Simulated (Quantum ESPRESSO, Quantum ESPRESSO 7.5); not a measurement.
## SrTiO3, cubic perovskite type, strained in the (001) plane: a series in biaxial strain in the plane

Wanted: a table for SrTiO3, cubic perovskite type, strained in the (001) plane against biaxial strain in the plane, and what can be fitted to it.

Calculated with Quantum ESPRESSO 7.5; plane-wave DFT, PBE, GBRV ultrasoft pseudopotentials.

## 1. Set-up

The structure is cubic, space group Pm-3m (No. 221). The conventional cell has a = 3.940 Å, b = 3.940 Å, c = 3.940 Å, α = 90.00°, β = 90.00°, γ = 90.00°. Sr has 12 O at 2.79 Å nearest. Nearest to O lie 2 Ti at 1.97 Å and 4 Sr at 2.79 Å. Ti has 6 O at 1.97 Å nearest. Farther neighbours and most contacts between anions are not listed.

As a file:

```cif
data_structure
_symmetry_space_group_name_H-M 'P 1'
_symmetry_Int_Tables_number 1
_cell_length_a 3.9400
_cell_length_b 3.9400
_cell_length_c 3.9400
_cell_angle_alpha 90.000
_cell_angle_beta 90.000
_cell_angle_gamma 90.000
_cell_volume 61.16
loop_
_atom_site_label
_atom_site_type_symbol
_atom_site_fract_x
_atom_site_fract_y
_atom_site_fract_z
_atom_site_occupancy
Sr1 Sr 0.00000 0.00000 0.00000 1
O2 O 0.50000 0.50000 0.00000 1
Ti3 Ti 0.50000 0.50000 0.50000 1
O4 O 0.50000 0.00000 0.50000 1
O5 O 0.00000 0.50000 0.50000 1
```

Set-up: The cubic cell is relaxed first; each member is held at its strain in the plane while the axis along [001] relaxes. pwcond (ikind = 0) gives the complex bands along [001] at three points across. Fixed occupations.

Members -2, -1, 0, 1 and 2 took the same steps and show in the table alone.

## 2. Relaxing cell and ions of the reference

The bulk crystal is relaxed in cell and atoms; the members are built on its lattice constants.

Input file ref.vc.in:

```
&control
  prefix = 'ref.vc'
  outdir = './out'
  pseudo_dir = './pseudo'
  nstep = 40
  forc_conv_thr = 0.001
  calculation = 'vc-relax'
/
&system
  ibrav = 0
  nat = 5
  ntyp = 3
  ecutwfc = 50
  ecutrho = 250
  occupations = 'fixed'
/
&electrons
  conv_thr = 1e-10
  mixing_beta = 0.6
  electron_maxstep = 120
/
&ions
/
&cell
  press_conv_thr = 0.2
/
ATOMIC_SPECIES
  Sr  87.6200  sr_pbe_v1.uspp.F.UPF
  O   15.9990  o_pbe_v1.2.uspp.F.UPF
  Ti  47.8670  ti_pbe_v1.4.uspp.F.UPF
CELL_PARAMETERS angstrom
  3.94000000000000 0.00000000000000 0.00000000000000
  0.00000000000000 3.94000000000000 0.00000000000000
  0.00000000000000 0.00000000000000 3.94000000000000
ATOMIC_POSITIONS crystal
  Sr  0.000000000000 0.000000000000 0.000000000000
  O   0.500000000000 0.500000000000 0.000000000000
  Ti  0.500000000000 0.500000000000 0.500000000000
  O   0.500000000000 0.000000000000 0.500000000000
  O   0.000000000000 0.500000000000 0.500000000000
K_POINTS automatic
  6 6 6 0 0 0
```

The run is started by

```sh
$ OMP_NUM_THREADS=1 mpirun -n 4 pw.x -nk 4 -in ref.vc.in > ref.vc.out
```

The log of the run:

```text
Program PWSCF v.7.5 starts
[citation notice left out]

     Parallel version (MPI & OpenMP), running on       4 processor cores
     Number of MPI processes:                 4
     Threads/MPI process:                     1

     MPI processes distributed on     1 nodes
[...]
Current dimensions of program PWSCF are:
     Max number of different atomic species (ntypx) = 10
     Max number of k-points (npk) =  40000
     Max angular momentum in pseudopotentials (lmaxx) =  4
     Message from routine setup:
     using ibrav=0 with symmetry is DISCOURAGED, use correct ibrav instead

     K-points division:     npool     =       4
     Subspace diagonalization in iterative solution of the eigenvalue problem:
     a serial algorithm will be used

     G-vector sticks info
     --------------------
     sticks:   dense  smooth     PW     G-vecs:    dense   smooth      PW
     Sum        1101     877    277                27609    19597    3287

     Using Slab Decomposition

     bravais-lattice index     =            0
     lattice parameter (alat)  =       7.4455  a.u.
     unit-cell volume          =     412.7483 (a.u.)^3
     number of atoms/cell      =            5
     number of atomic types    =            3
     number of electrons       =        40.00
     number of Kohn-Sham states=           20
     kinetic-energy cutoff     =      50.0000  Ry
     charge density cutoff     =     250.0000  Ry
     scf convergence threshold =      1.0E-10
     mixing beta               =       0.6000
     number of iterations used =            8  plain     mixing
     energy convergence thresh.=      1.0E-04
     force convergence thresh. =      1.0E-03
     press convergence thresh. =      2.0E-01
     Exchange-correlation=  SLA  PW   PBX  PBC
                           (   1   4   3   4   0   0   0)
     nstep                     =           40

     celldm(1)=   7.445521  celldm(2)=   0.000000  celldm(3)=   0.000000
     celldm(4)=   0.000000  celldm(5)=   0.000000  celldm(6)=   0.000000

     crystal axes: (cart. coord. in units of alat)
               a(1) = (   1.000000   0.000000   0.000000 )
               a(2) = (   0.000000   1.000000   0.000000 )
               a(3) = (   0.000000   0.000000   1.000000 )

     reciprocal axes: (cart. coord. in units 2 pi/alat)
               b(1) = (  1.000000  0.000000  0.000000 )
               b(2) = (  0.000000  1.000000  0.000000 )
               b(3) = (  0.000000  0.000000  1.000000 )

     PseudoPot. # 1 for Sr read from file:
     ./pseudo/sr_pbe_v1.uspp.F.UPF
     Pseudo is Ultrasoft + core correction, Zval = 10.0
     Generated by new atomic code, or converted to UPF format
     Using radial grid of  883 points,  6 beta functions with:
                l(1) =   0
                l(2) =   0
                l(3) =   1
                l(4) =   1
                l(5) =   2
                l(6) =   2
     Q(r) pseudized with  6 coefficients,  rinner =    1.400   1.400   1.400
                                                       1.400   1.400

     PseudoPot. # 2 for O  read from file:
     ./pseudo/o_pbe_v1.2.uspp.F.UPF
     Pseudo is Ultrasoft + core correction, Zval =  6.0
     Generated by new atomic code, or converted to UPF format
     Using radial grid of  737 points,  5 beta functions with:
                l(1) =   0
                l(2) =   0
                l(3) =   1
                l(4) =   1
                l(5) =   2
     Q(r) pseudized with  8 coefficients,  rinner =    0.900   0.900   0.900
                                                       0.900   0.900

     PseudoPot. # 3 for Ti read from file:
     ./pseudo/ti_pbe_v1.4.uspp.F.UPF
     Pseudo is Ultrasoft + core correction, Zval = 12.0
     Generated by new atomic code, or converted to UPF format
     Using radial grid of  851 points,  6 beta functions with:
                l(1) =   0
                l(2) =   0
                l(3) =   1
                l(4) =   1
                l(5) =   2
                l(6) =   2
     Q(r) pseudized with  6 coefficients,  rinner =    1.000   1.000   1.000
                                                       1.000   1.000

     atomic species   valence    mass     pseudopotential
     Sr               10.00    87.62000     Sr( 1.00)
     O                 6.00    15.99900     O ( 1.00)
     Ti               12.00    47.86700     Ti( 1.00)

     48 Sym. Ops., with inversion, found

   Cartesian axes

     site n.     atom                  positions (alat units)
         1        Sr     tau(   1) = (   0.0000000   0.0000000   0.0000000  )
         2        O      tau(   2) = (   0.5000000   0.5000000   0.0000000  )
         3        Ti     tau(   3) = (   0.5000000   0.5000000   0.5000000  )
         4        O      tau(   4) = (   0.5000000   0.0000000   0.5000000  )
         5        O      tau(   5) = (   0.0000000   0.5000000   0.5000000  )

     number of k points=    20
                       cart. coord. in units 2pi/alat
        k(    1) = (   0.0000000   0.0000000   0.0000000), wk =   0.0092593
        k(    2) = (   0.0000000   0.0000000   0.1666667), wk =   0.0555556
        k(    3) = (   0.0000000   0.0000000   0.3333333), wk =   0.0555556
        k(    4) = (   0.0000000   0.0000000  -0.5000000), wk =   0.0277778
        k(    5) = (   0.0000000   0.1666667   0.1666667), wk =   0.1111111
        k(    6) = (   0.0000000   0.1666667   0.3333333), wk =   0.2222222
        k(    7) = (   0.0000000   0.1666667  -0.5000000), wk =   0.1111111
        k(    8) = (   0.0000000   0.3333333   0.3333333), wk =   0.1111111
        k(    9) = (   0.0000000   0.3333333  -0.5000000), wk =   0.1111111
        k(   10) = (   0.0000000  -0.5000000  -0.5000000), wk =   0.0277778
[...]
k(   20) = (  -0.5000000  -0.5000000  -0.5000000), wk =   0.0092593

     Dense  grid:    27609 G-vectors     FFT dimensions: (  40,  40,  40)

     Smooth grid:    19597 G-vectors     FFT dimensions: (  36,  36,  36)

     Estimated max dynamical RAM per process >      53.77 MB

     Estimated total dynamical RAM >     194.88 MB

     Check: negative core charge=   -0.000006

     Initial potential from superposition of free atoms

     starting charge      38.9663, renormalised to      40.0000

     negative rho (up, down):  6.613E-02 0.000E+00
     Starting wfcs are   35 randomized atomic wfcs

     total cpu time spent up to now is        2.2 secs

     per-process dynamical memory:    51.1 Mb

     Self-consistent Calculation

     iteration #  1     ecut=    50.00 Ry     beta= 0.60
     Davidson diagonalization with overlap
[...]
b(3) = (  0.000000  0.000000  1.000807 )

     PseudoPot. # 1 for Sr read from file:
     ./pseudo/sr_pbe_v1.uspp.F.UPF
     Pseudo is Ultrasoft + core correction, Zval = 10.0
     Generated by new atomic code, or converted to UPF format
     Using radial grid of  883 points,  6 beta functions with:
                l(1) =   0
                l(2) =   0
                l(3) =   1
                l(4) =   1
                l(5) =   2
                l(6) =   2
     Q(r) pseudized with  6 coefficients,  rinner =    1.400   1.400   1.400
                                                       1.400   1.400

     PseudoPot. # 2 for O  read from file:
     ./pseudo/o_pbe_v1.2.uspp.F.UPF
     Pseudo is Ultrasoft + core correction, Zval =  6.0
     Generated by new atomic code, or converted to UPF format
     Using radial grid of  737 points,  5 beta functions with:
                l(1) =   0
                l(2) =   0
                l(3) =   1
                l(4) =   1
                l(5) =   2
     Q(r) pseudized with  8 coefficients,  rinner =    0.900   0.900   0.900
                                                       0.900   0.900

     PseudoPot. # 3 for Ti read from file:
     ./pseudo/ti_pbe_v1.4.uspp.F.UPF
     Pseudo is Ultrasoft + core correction, Zval = 12.0
     Generated by new atomic code, or converted to UPF format
     Using radial grid of  851 points,  6 beta functions with:
                l(1) =   0
                l(2) =   0
                l(3) =   1
                l(4) =   1
                l(5) =   2
                l(6) =   2
     Q(r) pseudized with  6 coefficients,  rinner =    1.000   1.000   1.000
                                                       1.000   1.000

     atomic species   valence    mass     pseudopotential
     Sr               10.00    87.62000     Sr( 1.00)
     O                 6.00    15.99900     O ( 1.00)
     Ti               12.00    47.86700     Ti( 1.00)

     48 Sym. Ops., with inversion, found

   Cartesian axes

     site n.     atom                  positions (alat units)
         1        Sr     tau(   1) = (   0.0000000   0.0000000   0.0000000  )
         2        O      tau(   2) = (   0.4995969   0.4995969   0.0000000  )
         3        Ti     tau(   3) = (   0.4995969   0.4995969   0.4995969  )
         4        O      tau(   4) = (   0.4995969   0.0000000   0.4995969  )
         5        O      tau(   5) = (   0.0000000   0.4995969   0.4995969  )

     number of k points=    20
                       cart. coord. in units 2pi/alat
        k(    1) = (   0.0000000   0.0000000   0.0000000), wk =   0.0092593
        k(    2) = (   0.0000000   0.0000000   0.1668011), wk =   0.0555556
        k(    3) = (   0.0000000   0.0000000   0.3336023), wk =   0.0555556
        k(    4) = (   0.0000000   0.0000000  -0.5004034), wk =   0.0277778
        k(    5) = (   0.0000000   0.1668011   0.1668011), wk =   0.1111111
        k(    6) = (   0.0000000   0.1668011   0.3336023), wk =   0.2222222
        k(    7) = (   0.0000000   0.1668011  -0.5004034), wk =   0.1111111
        k(    8) = (   0.0000000   0.3336023   0.3336023), wk =   0.1111111
        k(    9) = (   0.0000000   0.3336023  -0.5004034), wk =   0.1111111
        k(   10) = (   0.0000000  -0.5004034  -0.5004034), wk =   0.0277778
[...]
k(   20) = (  -0.5004034  -0.5004034  -0.5004034), wk =   0.0092593

     Dense  grid:    27609 G-vectors     FFT dimensions: (  40,  40,  40)

     Smooth grid:    19597 G-vectors     FFT dimensions: (  36,  36,  36)

     Estimated max dynamical RAM per process >      54.39 MB

     Estimated total dynamical RAM >     197.33 MB

     Check: negative core charge=   -0.000006

     Initial potential from superposition of free atoms

     starting charge      38.9663, renormalised to      40.0000

     negative rho (up, down):  6.619E-02 0.000E+00
     Starting wfcs are   35 randomized atomic wfcs

     total cpu time spent up to now is       19.3 secs

     per-process dynamical memory:    57.0 Mb

     Self-consistent Calculation

     iteration #  1     ecut=    50.00 Ry     beta= 0.60
     Davidson diagonalization with overlap
     ethr =  1.00E-06,  avg # of iterations =  7.4

     negative rho (up, down):  6.478E-02 0.000E+00

     total cpu time spent up to now is       20.3 secs

     total energy              =    -286.60808777 Ry
     estimated scf accuracy    <       0.93846629 Ry

[...]
iteration # 23     ecut=    50.00 Ry     beta= 0.60
[...]
negative rho (up, down):  6.732E-02 0.000E+00

[...]
End of self-consistent calculation

          k = 0.0000 0.0000 0.0000 (  2517 PWs)   bands (ev):

   -46.7908 -23.0755 -23.0385 -23.0385 -23.0385  -7.5742  -6.6053  -6.6053
    -5.0624  -5.0624  -5.0624   6.9243   6.9243   6.9243   8.5877   8.5877
     8.5877   9.3586   9.3586   9.3586

          k = 0.0000 0.0000 0.1668 (  2473 PWs)   bands (ev):

   -46.7906 -23.1141 -23.0378 -23.0378 -23.0100  -7.5906  -6.6062  -6.5961
    -5.0517  -5.0517  -4.8940   6.5850   6.9128   6.9128   8.2616   8.2616
     8.3709   8.6260   9.2146   9.2146

          k = 0.0000 0.0000 0.3336 (  2457 PWs)   bands (ev):

   -46.7901 -23.1616 -23.0364 -23.0364 -22.9824  -7.7045  -6.5777  -6.4485
    -5.0301  -5.0301  -4.6197   5.8643   6.9091   6.9091   7.6509   7.7002
     7.7002   7.9901   9.0550   9.0550

          k = 0.0000 0.0000-0.5004 (  2416 PWs)   bands (ev):

   -46.7899 -23.1816 -23.0357 -23.0357 -22.9722  -7.7807  -6.5685  -6.3203
    -5.0192  -5.0192  -4.5039   5.4839   6.9338   6.9338   7.2970   7.4338
     7.4338   7.8198   8.9954   8.9954

          k = 0.0000 0.1668 0.1668 (  2464 PWs)   bands (ev):

   -46.7904 -23.1225 -23.0533 -23.0371 -22.9959  -7.5578  -6.6532  -6.5710
    -5.0405  -4.9571  -4.8483   6.3976   6.7414   6.9042   7.5946   8.0291
     8.4528   8.5730   8.9039   8.9906

          k = 0.0000 0.1668 0.3336 (  2444 PWs)   bands (ev):

   -46.7899 -23.1505 -23.0552 -23.0358 -22.9852  -7.5866  -6.6063  -6.5035
    -5.0178  -4.9200  -4.6532   5.8188   6.4991   6.8781   6.9069   7.5605
     7.9069   8.5292   8.7476   8.7784

[...]
highest occupied level (ev):     9.7218

!    total energy              =    -287.01486231 Ry
     estimated scf accuracy    <          2.7E-14 Ry

     The total energy is the sum of the following terms:
     one-electron contribution =     -79.38388025 Ry
     hartree contribution      =      61.57527950 Ry
     xc contribution           =     -58.41728432 Ry
     ewald contribution        =    -210.78897724 Ry

     convergence has been achieved in  23 iterations

     negative rho (up, down):  6.732E-02 0.000E+00

     Forces acting on atoms (cartesian axes, Ry/au):

     atom    1 type  1   force =     0.00000000    0.00000000    0.00000000
     atom    2 type  2   force =     0.00000000    0.00000000    0.00000000
     atom    3 type  3   force =     0.00000000    0.00000000    0.00000000
     atom    4 type  2   force =     0.00000000    0.00000000    0.00000000
     atom    5 type  2   force =     0.00000000    0.00000000    0.00000000

     Total force =     0.000000     Total SCF correction =     0.000000

     Computing stress (Cartesian axis) and pressure

     negative rho (up, down):  6.732E-02 0.000E+00
          total   stress  (Ry/bohr**3)                   (kbar)     P=        0.01
   0.00000010   0.00000000   0.00000000            0.01        0.00        0.00
   0.00000000   0.00000010   0.00000000            0.00        0.01        0.00
   0.00000000   0.00000000   0.00000010            0.00        0.00        0.01

[...]
=------------------------------------------------------------------------------=
   JOB DONE.
=------------------------------------------------------------------------------=
```

Elapsed: 33 s, on 4 MPI ranks of Intel Xeon at 2.70GHz, shared host; peak memory 0.4 GiB; 2.2 min of CPU time.

Little changed from the start: no atom moved by 0.005 Å and no cell edge by 0.1 %.

 The last row is no step: it is a fresh SCF in the final cell with a new plane-wave basis, +0 meV from the row before.

Read from the output:

* free energy: -3905.0361 eV
* valence top, on the run's zero: 9.722 eV

(Part 1 of 8 ends here.)

[Logs are printed without paths, hosts, clocks, repeated set-up lines and the standing remarks that a program may print on its own settings, such as how far it seeks lower states.]

[Hosts, paths, dates, database ids (printed as entryN), source tags and the programs' standing remarks are cut or masked in the printed files.]

[Maps of the electrostatic potential energy from the unnamed code leave out the sawtooth potential of an applied field or a dipole correction, so their vacuum need not be flat; planar profiles and work functions include it.]
